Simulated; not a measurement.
# How the conductance of TiC/MgO/NbN changes with thickness, part 6 of 7

How fast does the current through TiC/MgO/NbN fall with each added layer? The lower electrode is TiC rock salt(111), the upper one NbN rock salt(111); the barrier is MgO rock salt(111) (O and Mg faces). In the first transport cell, after relaxation, the nearest pair of electrode and barrier is C–O at 1.33 Å, along the normal, at the lower face and Nb–Mg at 3.12 Å, at a slant, at the upper one. All share a net of side 3.033 Å, which strains the lower electrode by -0.9 %, the upper one by -3.0 % and the barrier by +0.9 %, against typed lattice constants near PBE's. The first steps treat the bulk electrodes alone.

PBE DFT, plane waves, PAW files (the session's first sound run).

So far, transmission at the Fermi level (a spin, zone mean): step 5 (transmission over a wide range of energy) 4.7e-5; step 6 (conductance, atomic planes in the barrier 4, gap between the electrodes 7.53 Å) 6.3e-4; step 7 (conductance on a fine mesh, 36 atoms) 7.2e-5; step 8 (conductance, atomic planes in the barrier 8, gap between the electrodes 12.42 Å) 6.9e-6; step 10 (conductance on a fine mesh, atomic planes in the barrier 14, gap between the …) 5.9e-8.

**12. Conductance, atomic planes in the barrier 18, gap between the electrodes 24.67 Å**

Level of this step: PBE DFT, plane waves, PAW files; ballistic transmission by layer matching between semi-infinite leads.

System of this step: TiC/MgO/NbN. The cell holds 48 atoms: 8 C, 7 Ti, 9 O, 9 Mg, 8 Nb and 7 N. Cell: a = 3.033 Å, b = 3.033 Å, c = 75.048 Å, α = 90.0°, β = 90.0°, γ = 120.0°. Regions: left electrode, 15 atoms (8 C and 7 Ti); barrier, 18 atoms (9 O and 9 Mg); right electrode, 15 atoms (8 Nb and 7 N). Vacuum lies along c.

Barrier layers are added or taken out in the middle, and the relaxed faces stay.

File input.yaml:

```yaml
crystal:
  lattice:
    - [3.033, 0.0, 0.0]
    - [-1.5165, 2.6266550497, 0.0]
    - [0.0, 0.0, 75.0476937554]
  atoms:
    - { symbol: C, position: [0.66666667, 0.33333333, 0.0932740188] }
    - { symbol: Ti, position: [0.0, 0.0, 0.1100391672] }
    - { symbol: C, position: [0.33333333, 0.66666667, 0.1268043156] }
    - { symbol: Ti, position: [0.66666667, 0.33333333, 0.1435694639] }
    - { symbol: C, position: [0.0, 0.0, 0.1603346123] }
    - { symbol: Ti, position: [0.33333333, 0.66666667, 0.1770997606] }
    - { symbol: C, position: [0.66666667, 0.33333333, 0.193864909] }
    - { symbol: Ti, position: [0.0, 0.0, 0.2106300574] }
    - { symbol: C, position: [0.33333333, 0.66666667, 0.2273952057] }
    - { symbol: Ti, position: [0.66666667, 0.33333333, 0.2441603541] }
    - { symbol: C, position: [0.0, 0.0, 0.2609255025] }
    - { symbol: Ti, position: [0.33333333, 0.66666667, 0.2776906508] }
    - { symbol: C, position: [0.66666667, 0.33333333, 0.2944557992] }
    - { symbol: Ti, position: [0.0, 0.0, 0.3112209476] }
    - { symbol: C, position: [0.33333333, 0.66666667, 0.3310779425] }
    - { symbol: O, position: [0.33333333, 0.66666667, 0.3488108862] }
    - { symbol: Mg, position: [0.66666667, 0.33333333, 0.3637059608] }
    - { symbol: O, position: [0.0, 0.0, 0.3797190106] }
    - { symbol: Mg, position: [0.33333333, 0.66666667, 0.3965125593] }
    - { symbol: O, position: [0.66666667, 0.33333333, 0.4123490825] }
    - { symbol: Mg, position: [0.0, 0.0, 0.4291426312] }
    - { symbol: O, position: [0.33333333, 0.66666667, 0.4449791544] }
    - { symbol: Mg, position: [0.66666667, 0.33333333, 0.4617727031] }
    - { symbol: O, position: [0.0, 0.0, 0.4776092263] }
    - { symbol: Mg, position: [0.33333333, 0.66666667, 0.4944027751] }
    - { symbol: O, position: [0.66666667, 0.33333333, 0.5102392982] }
    - { symbol: Mg, position: [0.0, 0.0, 0.527032847] }
    - { symbol: O, position: [0.33333333, 0.66666667, 0.5428693702] }
    - { symbol: Mg, position: [0.66666667, 0.33333333, 0.5596629189] }
    - { symbol: O, position: [0.0, 0.0, 0.5754994421] }
    - { symbol: Mg, position: [0.33333333, 0.66666667, 0.5922929908] }
    - { symbol: O, position: [0.66666667, 0.33333333, 0.608129514] }
    - { symbol: Mg, position: [0.0, 0.0, 0.625375384] }
    - { symbol: Nb, position: [0.33333333, 0.66666667, 0.6597648271] }
    - { symbol: "N", position: [0.66666667, 0.33333333, 0.6768449904] }
    - { symbol: Nb, position: [0.0, 0.0, 0.6945281435] }
    - { symbol: "N", position: [0.33333333, 0.66666667, 0.7122112967] }
    - { symbol: Nb, position: [0.66666667, 0.33333333, 0.7298944498] }
    - { symbol: "N", position: [0.0, 0.0, 0.7475776029] }
    - { symbol: Nb, position: [0.33333333, 0.66666667, 0.7652607561] }
    - { symbol: "N", position: [0.66666667, 0.33333333, 0.7829439092] }
    - { symbol: Nb, position: [0.0, 0.0, 0.8006270623] }
    - { symbol: "N", position: [0.33333333, 0.66666667, 0.8183102155] }
    - { symbol: Nb, position: [0.66666667, 0.33333333, 0.8359933686] }
    - { symbol: "N", position: [0.0, 0.0, 0.8536765218] }
    - { symbol: Nb, position: [0.33333333, 0.66666667, 0.8713596749] }
    - { symbol: "N", position: [0.66666667, 0.33333333, 0.889042828] }
    - { symbol: Nb, position: [0.0, 0.0, 0.9067259812] }
kpoints:
  mp_grid: { grid: [12, 12, 1] }
scf:
  occupations: { method: fermi_dirac, width: 0.1 }
  max_iter: 150
hamiltonian:
  xc: pbe
output:
  transmission:
    kmesh: [30, 30]
    e_range: [-0.26, 0.27]
    de: 0.0375
    leads: [[6, 8], [40, 42]]
```

Command:

```bash
$ dft run input.yaml --threads 4 --pin off --max-ram 12288MiB --backend cpu --events-out ev --progress --plain --runs-dir out
```

Numbers of over 12 decimals in the logs are rounded to 6 here.

Log:

```text
[...]
Crystal: 48 atoms, lattice volume = 597.878 Å³
Basis set: ecut = 420 eV, 11567 PW (Γ)
Bands: 248, of which v1, the nominal top of the filled ones, is band 200 counted from 1 (199 counted from 0)
Symmetry: 6 space group operations
[...]
k-points: 19 of 144 (time reversal used)
[...]
channels       : 3.100000e-1 a spin
[...]
slowest decay  : 0.0219 /Å at (0.3000, 0.0667)
[...]
filled         : 13.4 meV under the level at which it is neutral
    channels       : 1.606667e0 a spin
[...]
slowest decay  : 0.0122 /Å at (0.2333, 0.2333)
  junction   : crystal 0 to crystal 1, 15.71 to 57.28 Å
    transmission   : 3.721553e-9 a spin
[...]
resistance     : 2.6268e5 Ω µm² beyond half of each lead's own
[key lines of the parts left out:]
SCF converged after 13 iterations
Free energy (F): -81074.221188 eV
Fermi energy:    11.521446 eV
```

The job ended after 5.8 min (4 threads of Arm Neoverse V1, shared host; peak memory 4.2 GiB; 22 min of CPU time).

G = 3.8e6 S/m² (1/G = 2.6e5 Ω µm²), 0.26 times the step before of this kind. The largest error estimate is 41 %, from the mesh across the current. In the worse lead the potential repeats within 33 meV, which the program flags as too much for a lead, so G carries that doubt.

**13. Comparing the runs**

Times are for 4 threads of Arm Neoverse V1, shared host. Results by setting:

```
no.  gap between the electrodes (Å)  junction conductance (S/m²)  resistance-area product beyond the leads (Ω um²)     time  memory (GiB)
  1                            7.53                      6.70e11                                             1.492  3.2 min           2.6
  2                            9.97                      7.32e10                                             13.65  3.7 min           2.8
  3                           12.42                       7.11e9                                             140.6  3.6 min           3.0
  4                           17.32                       2.49e8                                              4020  4.2 min           3.5
  5                           19.77                     59450000                                             16821  4.6 min           3.7
  6                           22.22                     14854000                                             67323  5.4 min           4.0
  7                           24.67                      3806900                                            262680  5.8 min           4.2
```

The runs together. Transmission, zone mean against energy, zero at the Fermi level:

```csv
energy (eV),7.53,9.97,12.42,19.77,22.22,24.67
-0.260,3.7e-4,2.2e-5,3.4e-6,2.2e-8,4.8e-9,1.1e-9
-0.223,3.3e-4,2.1e-5,3.3e-6,2.4e-8,5.3e-9,1.2e-9
-0.185,6.9e-4,2.4e-5,4.5e-6,2.7e-8,6.1e-9,1.4e-9
-0.147,0.00106,3.6e-5,5.3e-6,3.1e-8,7.1e-9,1.7e-9
-0.110,7.5e-4,3.1e-5,5.4e-6,3.6e-8,8.4e-9,2.0e-9
-0.072,6.7e-4,3.4e-5,5.8e-6,4.2e-8,9.9e-9,2.4e-9
-0.035,6.9e-4,4.7e-5,6.5e-6,4.9e-8,1.2e-8,3.0e-9
0.003,6.3e-4,7.2e-5,6.9e-6,5.9e-8,1.5e-8,3.7e-9
0.040,6.4e-4,1.1e-4,8.6e-6,7.2e-8,1.8e-8,4.8e-9
0.077,7.5e-4,7.8e-5,8.8e-6,9.1e-8,2.4e-8,6.3e-9
0.115,7.7e-4,6.7e-5,9.8e-6,1.2e-7,3.3e-8,8.9e-9
0.152,7.3e-4,6.2e-5,1.0e-5,1.5e-7,4.1e-8,1.1e-8
0.190,8.1e-4,6.2e-5,1.0e-5,1.6e-7,4.5e-8,1.3e-8
0.228,7.4e-4,5.7e-5,9.7e-6,1.6e-7,4.7e-8,1.4e-8
0.265,7.0e-4,5.6e-5,1.0e-5,1.9e-7,5.5e-8,1.7e-8
```

**14. Fit against thickness**

This step: Fit of the logarithm of the conductance against the barrier's thickness, from PBE DFT, plane waves, PAW files.

No new run: the logarithm is fitted against the thickness.

This step gave:

| Quantity | Value |
| --- | --- |
| decay constant of the conductance | 0.7 Å⁻¹ |
| r.m.s. misfit of ln G | 0.4 |

From the end points alone, β = ln(6.7e+11 / 3.81e+06) / 17.14 Å = 12.08 / 17.14 Å = 0.70 Å⁻¹. One end point carries an error estimate of 48 %; a factor of 1.5 on it would move β by 0.02 Å⁻¹.

**15. A check of the settings, 36 atoms**

This step: PBE DFT, plane waves, PAW files; ballistic transmission by layer matching between semi-infinite leads; changed: crystal.symmetry = {"detect": false}, scf.mixing.algorithm = "broyden", scf.mixing.beta = 0.1.

System of this step: TiC/MgO/NbN. The cell holds 36 atoms: 8 C, 7 Ti, 3 O, 3 Mg, 8 Nb and 7 N. Its edges and angles: a = 3.033 Å, b = 3.033 Å, c = 60.355 Å, α = 90.0°, β = 90.0°, γ = 120.0°. Regions: left electrode, 15 atoms (8 C and 7 Ti); barrier, 6 atoms (3 O and 3 Mg); right electrode, 15 atoms (8 Nb and 7 N). Vacuum lies along c.

This run repeats an earlier one, its twin (the spectrum run, 6 atomic planes between the electrodes), with three settings changed (crystal.symmetry.detect, scf.mixing.algorithm, scf.mixing.beta; files written aside). It is meant to test whether the numerical route changes the result or only the time. Where the input is shown as a difference, that is against the step before, not the twin.

File input.yaml:

```yaml
crystal:
  lattice:
    - [3.033, 0.0, 0.0]
    - [-1.5165, 2.6266550497, 0.0]
    - [0.0, 0.0, 60.3548238874]
  atoms:
    - { symbol: C, position: [0.66666667, 0.33333333, 0.1159807874] }
    - { symbol: Ti, position: [0.0, 0.0, 0.1368272689] }
    - { symbol: C, position: [0.33333333, 0.66666667, 0.1576737505] }
    - { symbol: Ti, position: [0.66666667, 0.33333333, 0.178520232] }
    - { symbol: C, position: [0.0, 0.0, 0.1993667135] }
    - { symbol: Ti, position: [0.33333333, 0.66666667, 0.220213195] }
    - { symbol: C, position: [0.66666667, 0.33333333, 0.2410596765] }
    - { symbol: Ti, position: [0.0, 0.0, 0.261906158] }
    - { symbol: C, position: [0.33333333, 0.66666667, 0.2827526395] }
    - { symbol: Ti, position: [0.66666667, 0.33333333, 0.303599121] }
    - { symbol: C, position: [0.0, 0.0, 0.3244456025] }
    - { symbol: Ti, position: [0.33333333, 0.66666667, 0.3452920841] }
    - { symbol: C, position: [0.66666667, 0.33333333, 0.3661385656] }
    - { symbol: Ti, position: [0.0, 0.0, 0.3869850471] }
    - { symbol: C, position: [0.33333333, 0.66666667, 0.411676059] }
    - { symbol: O, position: [0.33333333, 0.66666667, 0.4337259373] }
    - { symbol: Mg, position: [0.66666667, 0.33333333, 0.4522470915] }
    - { symbol: O, position: [0.0, 0.0, 0.4721583824] }
    - { symbol: Mg, position: [0.33333333, 0.66666667, 0.4930401781] }
    - { symbol: O, position: [0.66666667, 0.33333333, 0.5127319685] }
    - { symbol: Mg, position: [0.0, 0.0, 0.5341761993] }
    - { symbol: Nb, position: [0.33333333, 0.66666667, 0.5769374605] }
    - { symbol: "N", position: [0.66666667, 0.33333333, 0.5981756447] }
    - { symbol: Nb, position: [0.0, 0.0, 0.6201636115] }
    - { symbol: "N", position: [0.33333333, 0.66666667, 0.6421515782] }
    - { symbol: Nb, position: [0.66666667, 0.33333333, 0.664139545] }
    - { symbol: "N", position: [0.0, 0.0, 0.6861275117] }
    - { symbol: Nb, position: [0.33333333, 0.66666667, 0.7081154785] }
    - { symbol: "N", position: [0.66666667, 0.33333333, 0.7301034453] }
    - { symbol: Nb, position: [0.0, 0.0, 0.752091412] }
    - { symbol: "N", position: [0.33333333, 0.66666667, 0.7740793788] }
    - { symbol: Nb, position: [0.66666667, 0.33333333, 0.7960673455] }
    - { symbol: "N", position: [0.0, 0.0, 0.8180553123] }
    - { symbol: Nb, position: [0.33333333, 0.66666667, 0.840043279] }
    - { symbol: "N", position: [0.66666667, 0.33333333, 0.8620312458] }
    - { symbol: Nb, position: [0.0, 0.0, 0.8840192126] }
  symmetry: { detect: false }
kpoints:
  mp_grid: { grid: [12, 12, 1] }
scf:
  occupations: { method: fermi_dirac, width: 0.1 }
  max_iter: 150
  mixing: { algorithm: broyden, beta: 0.1 }
hamiltonian:
  xc: pbe
output:
  transmission:
    kmesh: [12, 12]
    e_range: [-2, 3]
    de: 0.1
    leads: [[6, 8], [28, 30]]
  dos: { projected: true, e_range: [-6, 5], de: 0.05 }
  write_potential: true
  write_density: true
  volumetric_format: npy
```

Log:

```text
[...]
Crystal: 36 atoms, lattice volume = 480.825 Å³
Basis set: ecut = 420 eV, 9273 PW (Γ)
Bands: 188, of which v1, the nominal top of the filled ones, is band 152 counted from 1 (151 counted from 0)
Symmetry: 1 space group operations
k-points: 74 of 144 (time reversal used)
[...]
SCF iter   1: F=—  HF=-66111.068830 eV  |F-HF|=—  |Δ(HF+E_count)|=         —  Δρ=2.87e-2  dr2=6.97e2  ethr=1.77e-3  ⟨swp⟩=7.7  Hψ=63643  notcnv=0
[...]
SCF iter  28: F=-66109.424000 eV  HF=-66109.424000 eV  |F-HF|=7.58e-8  |Δ(HF+E_count)|=   8.25e-9  Δρ=1.80e-6  dr2=9.23e-8  ethr=3.30e-11  ⟨swp⟩=12.3  Hψ=45662  notcnv=0
SCF 1 converged in 28 iterations: F = -66109.424000 eV  dr2 = 9.23e-8
[...]
transmission: 395 of 3922 steps passed
transmission: 787 of 3922 steps passed
[...]
transmission: 3922 of 3922 steps passed
[...]
SCF converged after 28 iterations
Stability not checked: this state was not tested for a lower state beside it, because the mixer in use, unlike msr1, does not test its closes by its own steps (another_mixer; see scf.mixing.algorithm and scf.lower_state_search)
Free energy (F): -66109.424000 eV
[...]
Internal energy: -66108.922994 eV  (E = F + TS)
E sigma→0 (E₀):  -66109.173497 eV
Entropy (-TS):   -0.501005 eV (-13.917 meV/atom)
Fermi energy:    11.652501 eV
[...]
--- Band table (eV; the first three rows and the last of 74) ---
  k-point 0: bands = [... 148 lower, 11.3639, 11.3639, 11.4616, 11.6523, 11.6523, 11.7470, 11.7470, 11.9293, ... 32 higher]
  k-point 1: bands = [... 148 lower, 11.2287, 11.2794, 11.5349, 11.5422, 11.5781, 11.6025, 11.8311, 11.8633, ... 32 higher]
  k-point 2: bands = [... 148 lower, 11.2184, 11.2197, 11.4141, 11.4280, 11.4757, 11.6708, 11.7668, 11.8736, ... 32 higher]
  k-point 73: bands = [... 148 lower, 11.5609, 11.6984, 11.7006, 11.8907, 12.0580, 12.0792, 12.2662, 12.4709, ... 32 higher]
--- Transmission ---
  basis      : 73 plane waves across, 53 finite elements along
  points     : 74, standing for a mesh of 12 x 12
[...]
channels       : 3.541667e-1 a spin
[...]
slowest decay  : 0.0952 /Å at (-0.4167, 0.3333)
[...]
channels       : 1.750000e0 a spin
[...]
slowest decay  : 0.0101 /Å at (0.3333, 0.3333)
  junction   : crystal 0 to crystal 1, 15.71 to 42.59 Å
    transmission   : 4.743354e-5 a spin
[...]
```

It took 21 min on 4 threads; peak memory 7 GiB.

Numbers from this step:

* free energy: -66109.4240 eV
* Fermi energy: 11.65 eV
* transmission at the Fermi level (a spin, zone mean): 4.74e-5
* channels of the lower lead: 0.3542
* channels of the upper lead: 1.75
* potential step in the upper lead: 12 meV

One spin. Transmission, zone mean against energy, zero at the Fermi level:

energy (eV), log10 transmission, zone mean and a bar from the least value:
```
    -2.00       -3.0 ##############
    -1.80       -3.4 ##########
    -1.50       -3.0 ##############
    -1.40       -1.9 #######################
    -1.30       -3.0 ##############
    -1.00       -3.7 ########
    -0.80       -3.2 ############
    -0.60       -4.5 #
    -0.30       -4.4 ##
    -0.10       -4.6 
     0.00       -4.3 ##
     0.10       -4.3 ##
     0.40       -4.1 ####
     0.60       -3.6 ########
     0.90       -3.5 #########
     1.10       -3.5 #########
     1.30       -3.4 ###########
     1.60       -3.2 ############
     1.80       -3.2 ############
     2.00       -1.6 ##########################
     2.30       -1.8 ########################
     2.50       -1.4 ############################
     2.80       -1.5 ###########################
     3.00       -1.1 ##############################
```

One spin. The open channels, zone mean by energy, zero at the Fermi level:

```csv
energy (eV),lower lead,upper lead
-2.00,1.94,0.903
-1.90,1.60,0.903
-1.70,1.48,0.903
-1.60,1.46,1.08
-1.50,1.42,1.08
-1.30,1.17,1.25
-1.20,1.04,1.29
-1.10,0.958,1.25
-0.90,0.875,1.42
-0.80,0.875,1.54
-0.60,0.542,1.46
-0.50,0.583,1.46
-0.40,0.5,1.54
-0.20,0.375,1.67
-0.10,0.354,1.71
0.00,0.354,1.75
0.20,0.458,1.76
0.30,0.5,1.76
0.40,0.542,1.85
0.60,0.576,2.01
0.70,0.576,2.01
0.80,0.729,1.95
1.00,0.938,1.87
1.10,0.965,1.95
1.20,1.05,1.91
1.40,0.965,1.69
1.50,0.965,1.69
1.60,1.26,1.60
1.80,1.35,1.45
1.90,1.31,1.53
2.10,1.35,1.49
2.20,1.31,1.51
2.30,1.47,1.56
2.50,1.76,1.18
2.60,1.76,1.10
2.70,1.39,1.03
2.90,1.95,0.972
3.00,1.92,0.993
```

Transmission over k1 and k2. At 0.0000 eV from the Fermi level.

Ten even steps from '0' (0.00 × 1e-4) to '9' (4.78 × 1e-4):
```
090000900000
003000300000
000100100000
000000000000
000006600000
093106960139
000000660000
000000000000
000000100100
000000300030
000000900009
000000000000
```
Columns: k1 (b1) from -0.5 to 0.417; rows upwards: k2 (b2) from -0.5 to 0.417.

Open channels of the lower lead over k1 and k2. At 0.0000 eV from the Fermi level.

Ten even steps from '_' (0.00) to '@' (3.00):
```
__--________--__________
____--______--__________
______--____--__________
________--__--__________
__________@@@@__________
**--------@@@@@@--------
____________@@@@________
____________--__--______
____________--____--____
____________--______--__
____________--________--
**__________**__________
```
Columns: k1 (b1) from -0.5 to 0.417; rows upwards: k2 (b2) from -0.5 to 0.417.

Open channels of the upper lead over k1 and k2. At 0.0000 eV from the Fermi level.

Ten even steps from '0' (0.00) to '9' (3.00):
```
333663333663
633636336606
366966966366
663699963663
336699996633
333999999933
333669999663
636636999636
366366966966
660663363633
336633336633
336363336363
```
Columns: k1 (b1) from -0.5 to 0.417; rows upwards: k2 (b2) from -0.5 to 0.417.

Projected DOS an atom over height of the atomic layer and energy from the Fermi level. Layers: C Ti C Ti C Ti C Ti C Ti C Ti C Ti C O Mg O Mg O Mg Nb N Nb N Nb N Nb N Nb N Nb N Nb N Nb; projections on atoms miss part of the total, and the computed bands can run out at the top of the range; a column is the mean of 3 neighbouring layers, the last of those left over.

Values in states/eV, 22 rows by 12 columns, each cell a mean:
```
0.42 0.72 0.48 0.77 0.50 0.03 0.06 1.38 0.76 1.18 0.74 1.09
0.32 0.68 0.39 0.63 0.44 0.02 0.02 0.95 0.61 0.97 0.62 1.25
0.24 0.49 0.30 0.44 0.38 0.02 0.01 0.88 0.67 1.07 0.68 1.38
0.20 0.35 0.30 0.43 0.44 0.03 0.01 0.76 0.59 0.97 0.56 0.87
0.34 0.26 0.19 0.30 0.53 0.05 0.01 0.80 0.42 0.70 0.47 0.74
1.12 0.23 0.12 0.15 0.34 0.04 0.03 0.82 0.42 0.59 0.44 0.76
0.45 0.13 0.14 0.15 0.52 0.08 0.05 0.90 0.39 0.63 0.36 0.89
0.55 0.23 0.27 0.18 0.44 0.08 0.02 0.52 0.30 0.46 0.30 1.03
0.59 0.22 0.25 0.26 0.44 0.07 0.02 0.43 0.28 0.38 0.28 0.56
0.54 0.42 0.41 0.39 0.45 0.07 0.07 0.72 0.32 0.43 0.31 0.56
0.62 0.49 0.51 0.51 0.55 0.07 0.07 0.57 0.18 0.25 0.21 0.42
0.89 0.74 0.91 0.77 0.56 0.04 0.08 0.58 0.20 0.32 0.16 0.29
0.86 1.42 1.23 1.41 0.70 0.03 0.07 0.38 0.15 0.22 0.20 0.41
0.82 1.10 1.22 1.05 0.73 0.03 0.11 0.41 0.16 0.21 0.15 0.20
0.75 0.67 0.81 0.75 0.61 0.02 0.05 0.20 0.11 0.10 0.11 0.14
0.37 0.40 0.53 0.40 0.27 0.09 0.16 0.12 0.14 0.13 0.14 0.10
0.42 0.61 0.61 0.59 0.40 0.45 0.55 0.02 0.08 0.08 0.09 0.03
0.32 0.49 0.52 0.50 0.30 1.18 0.97 0.12 0.21 0.14 0.21 0.11
0.19 0.36 0.37 0.36 0.19 0.81 0.66 0.23 0.36 0.30 0.38 0.27
0.07 0.19 0.18 0.17 0.09 0.54 0.38 0.44 0.52 0.45 0.51 0.49
0.04 0.12 0.14 0.10 0.13 0.73 0.49 0.70 0.77 0.65 0.75 0.74
0.00 0.02 0.03 0.02 0.23 0.72 0.22 1.11 1.42 1.37 1.40 1.08
```
Columns: height of the atomic layer (Å) from 8.26 to 52.0 (not evenly spaced); rows upwards: energy from the Fermi level (eV) from -6 to 2.3.

The transmission at the Fermi level, both spins, is 9.5e-5 against 9.5e-5 in the twin: no change within 1 %, at 6.1 times the CPU time.

[end of part 6 of 7]

[Logs are printed without paths, hosts, clocks, repeated set-up lines and the standing remarks that a program may print on its own settings, such as how far it seeks lower states.]

[Hosts, paths, dates, database ids (printed as entryN), source tags and the programs' standing remarks are cut or masked in the printed files.]
